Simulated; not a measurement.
# Quasiparticle gap of AsP (puckered monolayer)

How far does one-shot GW move the PBEsol gap of AsP (puckered monolayer)?

Method: PBEsol, then G0W0 on it, plane waves, PAW.

Report form: the programs' logs are mostly left out.

## (1) Starting point

The cell holds 4 atoms: 2 P and 2 As. Its edges and angles: a = 4.368 Å, b = 3.507 Å, c = 28.000 Å, α = 90.0°, β = 90.0°, γ = 90.0°. Vacuum lies along c.

Coordinates:

```cif
data_structure
_symmetry_space_group_name_H-M 'P 1'
_symmetry_Int_Tables_number 1
_cell_length_a 4.3684
_cell_length_b 3.5071
_cell_length_c 28.0000
_cell_angle_alpha 90.000
_cell_angle_beta 90.000
_cell_angle_gamma 90.000
_cell_volume 428.97
loop_
_atom_site_label
_atom_site_type_symbol
_atom_site_fract_x
_atom_site_fract_y
_atom_site_fract_z
_atom_site_occupancy
P1 P 0.05612 0.00000 0.53828 1
As2 As 0.41958 0.50000 0.54270 1
As3 As 0.58042 0.50000 0.45730 1
P4 P 0.94388 0.00000 0.46172 1
```

The structure was relaxed with PBEsol. The runs that relaxed it are not among those shown. The Coulomb interaction is cut off across the vacuum.

## (2) The PBEsol band structure

Levels along a band path, at the cheap level, show where the edges lie and whether the meshes to come will hold them.

This step: DFT, PBEsol, plane waves, PAW; PAW set soft_1.

The input, input.yaml:

```yaml
crystal:
  lattice:
    - [4.3684249849, 0.0, 0.0]
    - [0.0, 3.5070573248, 0.0]
    - [0.0, 0.0, 28.0]
  atoms:
    - { symbol: P, position: [0.0561186001, 0.0, 0.5382768935] }
    - { symbol: As, position: [0.4195760041, 0.5, 0.5427027093] }
    - { symbol: As, position: [0.5804239959, 0.5, 0.4572972907] }
    - { symbol: P, position: [0.9438813999, 0.0, 0.4617231065] }
  periodic: [true, true, false]
kpoints:
  mp_grid: { grid: [4, 6, 1] }
  band_path:
    path: [[0, 0, 0], [0.5, 0, 0], [0.5, 0.5, 0], [0, 0.5, 0], [0, 0, 0]]
    npoints: 10
hamiltonian:
  xc: pbesol
  pseudopotentials: { kind: paw, paw: { folder: soft_1 }, xc_functional: pbe }
scf:
  occupations: { method: fermi_dirac, width: 0.02 }
  n_extra_bands: 5
output:
  eigenvalues: true
  write_density: true
  write_potential: true
  elf: true
  volumetric_format: npy
```

Command:

```console
$ dft run input.yaml --threads 4 --pin off --max-ram 17510MiB --backend cpu --events-out ev --progress --plain --runs-dir out
```

Elapsed: 5.7 s, on 4 threads of Arm Neoverse V1, shared host; peak memory 0.74 GiB; 21 s of CPU time.

Numbers from this step:

- filled bands: 20
- gap: 0.3987 eV
- valence top at: k = (0.350, 0.000, 0.000)
- conduction bottom at: Γ
- least direct gap: 0.6676 eV
- cell height: 28 Å
- thickness between outer atoms: 2.391 Å
- ionisation potential (top face): 4.411 eV
- electron affinity (top face): 4.013 eV

The gap is indirect, with the least direct gap 0.27 eV higher.

The electronic bands at the labelled points (eV, zero at the top of the highest nominally filled band):

```csv
point,band 17,band 18,band 19,band 20,band 21,band 22,band 23,band 24
Γ,-3.58,-2.14,-1.73,-0.27,0.40,1.42,2.38,3.20
halfway,-3.21,-1.80,-1.64,-0.61,1.19,1.50,2.10,2.53
X,-2.66,-2.21,-1.11,-0.68,1.32,1.77,2.55,2.74
halfway,-3.52,-2.84,-1.80,-1.58,2.34,2.83,3.25,3.45
S,-4.96,-4.58,-1.92,-1.71,2.08,2.52,4.37,4.46
halfway,-3.94,-3.71,-1.85,-1.78,1.74,1.91,2.58,3.14
Y,-2.92,-2.53,-2.51,-1.86,0.98,1.14,1.34,1.45
halfway,-4.04,-2.60,-1.85,-0.89,1.05,1.06,2.55,3.31
Γ,-3.58,-2.14,-1.73,-0.27,0.40,1.42,2.38,3.20
```

Valence density in the ca plane at fractional y = 0.000, with atoms of P within 0.2 Å of it. It is the smooth field of the valence electrons, not physical close to the nuclei.

Ten even steps from '0' (0.00 e/Å³) to '9' (0.82 e/Å³), each cell a mean:
```
00000000000000000013761488887863100000000000
00000000000000000002565675456531000000000000
00000000000000000001356642222210000000000000
00000000000000000000134321111100000000000000
00000000000000000000112110000000000000000000
00000000000000000000011100000000000000000000
00000000000000000000000000011100000000000000
00000000000000000000000001123210000000000000
00000000000000000000111111345431000000000000
00000000000000000001234333566652000000000000
00000000000000000002478767852573100000000000
00000000000000000013784699952684100000000000
```
Columns run along c (16.0 Å, from fractional 0.17 to 0.75 of the cell), rows up along a (4.4 Å). Atoms in or near the plane, at fractional coordinates: P at (0.54, 0.06), P at (0.46, 0.94).

Electrostatic potential energy in the ca plane at fractional y = 0.000, with atoms of P within 0.2 Å of it. With pseudopotentials it is smooth inside the atoms' cores, unlike the true potential.

Ten even steps from '0' (-48 eV) to '9' (0 eV), each cell a mean:
```
99999999999999999998400027620269999999999999
99999999999999999998510048876789999999999999
99999999999999999999853578999999999999999999
99999999999999999999988899999999999999999999
99999999999999999999999999999999999999999999
99999999999999999999999999999999999999999999
99999999999999999999999999999999999999999999
99999999999999999999999999998999999999999999
99999999999999999999999999876789999999999999
99999999999999999999988888621268999999999999
99999999999999999999853477400038999999999999
99999999999999999998500037300038999999999999
```
Columns run along c (16.0 Å, from fractional 0.17 to 0.75 of the cell; values clipped at the 3rd and 97th percentile), rows up along a (4.4 Å). Atoms in or near the plane, at fractional coordinates: P at (0.54, 0.06), P at (0.46, 0.94).

## (3) One-shot GW

G0W0 replaces the xc potential by the self-energy, built once from these orbitals. Only a window of levels is corrected, while the sums run over the empty bands that the input names. This step takes PAW set soft_1 files.

This step: G0W0 on PBEsol, plane waves, PAW; PAW set soft_1.

input.yaml, the sections that differ from step 2:

```yaml
kpoints:
  mp_grid: { grid: [4, 4, 1] }
scf:
  occupations: { method: fixed }
  convergence: { dr2_threshold: 1.0e-10 }
gw:
  n_empty_bands: 831
  ecut_chi: 90.0
  qp_bands: [v2, c2]
  qp_kpoints: band_edges
  screening: { model: contour_deformation }
# crystal, hamiltonian: as in step 2
# output: removed
```

Run time: 9.6 min. Hardware: 4 threads; peak memory 6.3 GiB; 36 min of CPU time.

Numbers from this step:

* bands summed: 851
* plane waves in the screening matrix: 865
* q-points in the mesh: 16
* G0W0 gap on the mesh: 1.280 eV
* k of the valence top: 0, 0, 0
* k of the conduction bottom: 0, 0, 0
* starting gap on the mesh: 0.6688 eV
* Z at the valence top: 0.6595
* Z at the conduction bottom: 0.6774
* least direct G0W0 gap on the computed points: 1.280 eV

The gap on the mesh goes from 0.67 eV to 1.28 eV, a correction of +0.61 eV. Between the two edge states, bare exchange in place of the xc potential would open the gap by 4.94 eV, and correlation takes back 4.33 eV. The start differs from the 0.40 eV found before because this mesh misses an edge.

Limits: finite bands, cutoff and mesh; coarse mesh for a sheet; no spin-orbit coupling. v1 is the top filled band, c1 the lowest empty one. Levels before and after the correction, in eV, zero at the valence-band top of each column:

```csv
,conduction bottom,valence top
Kohn-Sham,0.67,0.00
G0W0,1.28,0.00
```

```csv
,level,occupation,energy (eV)
Kohn-Sham,Γ v2,2,-1.453
Kohn-Sham,Γ v1,2,0.000
Kohn-Sham,Γ c1,0,0.669
Kohn-Sham,Γ c2,0,1.696
G0W0,Γ v2,2,-1.446
G0W0,Γ v1,2,0.000
G0W0,Γ c1,0,1.280
G0W0,Γ c2,0,2.403
```

The parts of the quasiparticle energy at the two band edges (eV; QP = start + Σx + Σc − Vxc):

```csv
run,edge,start,Σx,Σc,Vxc,Z,QP
G0W0,valence top,-4.68,-15.73,1.07,-14.29,0.66,-5.04
G0W0,conduction bottom,-4.01,-7.57,-3.26,-11.08,0.68,-3.77
```

## (4) What spin-orbit coupling does to the gap

The many-body steps leave out spin-orbit coupling, so its effect is taken from a two-component run, with twice the bands.

This step: DFT, PBEsol with spin-orbit coupling, plane waves, PAW; PAW set soft_1.

The input, input.yaml:

```yaml
crystal:
  lattice:
    - [4.3684249849, 0.0, 0.0]
    - [0.0, 3.5070573248, 0.0]
    - [0.0, 0.0, 28.0]
  atoms:
    - { symbol: P, position: [0.0561186001, 0.0, 0.5382768935] }
    - { symbol: As, position: [0.4195760041, 0.5, 0.5427027093] }
    - { symbol: As, position: [0.5804239959, 0.5, 0.4572972907] }
    - { symbol: P, position: [0.9438813999, 0.0, 0.4617231065] }
  periodic: [true, true, false]
kpoints:
  mp_grid: { grid: [6, 8, 1] }
  band_path:
    path: [[0, 0, 0], [0.5, 0, 0], [0.5, 0.5, 0], [0, 0.5, 0], [0, 0, 0]]
    npoints: 10
hamiltonian:
  xc: pbesol
  pseudopotentials: { kind: paw_fr, paw: { folder: soft_1 }, xc_functional: pbe }
scf:
  occupations: { method: fermi_dirac, width: 0.02 }
  n_extra_bands: 10
magnetization:
  noncollinear: true
  spin_orbit: true
output:
  eigenvalues: true
```

Run time: 69 s. Hardware: 4 threads; peak memory 1.7 GiB.

This step gave:

```yaml
filled_bands: 40
gap: 0.3970 eV
valence_top_at: k = (0.350, 0.000, 0.000)
conduction_bottom_at: Γ
least_direct_gap: 0.6625 eV
cell_height: 28 Å
thickness_between_outer_atoms: 2.391 Å
ionisation_potential_top_face: 4.423 eV
electron_affinity_top_face: 4.026 eV
```

The gap is that of PBEsol.

With spin-orbit coupling the PBEsol gap goes from 0.399 eV to 0.397 eV, a change no larger than that of the mesh.

## (5) What came out

```
PBEsol gap                 : 0.40 eV, indirect
G0W0 gap on the mesh       : 1.28 eV, from k = Γ to k = Γ
with the spin-orbit change : 1.28 eV
GW settings                : 4×4×1 mesh, 831 empty bands, screening to 90 eV, PAW set soft_1 files
known limits               : not at the basis limit; coarse mesh for a sheet
```

The starting gap on the GW mesh lies 0.27 eV above that of the first step, which used other files or more points, so the gap over the zone is lower by roughly that much. The correction moves the gap on the mesh from 0.67 eV to 1.28 eV (+0.61 eV): the valence edge shifts by −0.37 eV and the conduction edge by +0.24 eV on the run's own scale; in a sheet such absolute shifts are far from their band limit. Z is 0.66 and 0.68 at the edges. The GW step took 9.6 min, about 102 times the 5.7 s of the PBEsol step. The run is at finite bands, cutoff and mesh; with a second rung (406 bands and 54 eV gave 1.17 eV, 851 bands and 90 eV 1.28 eV), a line in one over the bands estimates the limit at 1.38 eV on this mesh. The mesh in the plane is coarse for a sheet; gap and any exciton binding can still move on denser ones.

[Paths, hosts, dates, memory and timing lines, banners, echoed tables and standing remarks are left out of the program output.]

[Logs are printed without paths, hosts, clocks, repeated set-up lines and the standing remarks that a program may print on its own settings, such as how far it seeks lower states.]

[Runs of the session that timed out or met a known fault of the program may be left out.]

[Cells called generated may have been cut or substituted from an entry of the Crystallography Open Database or the Materials Project.]

[Hosts, paths, dates, database ids (printed as entryN), source tags and the programs' standing remarks are cut or masked in the printed files.]
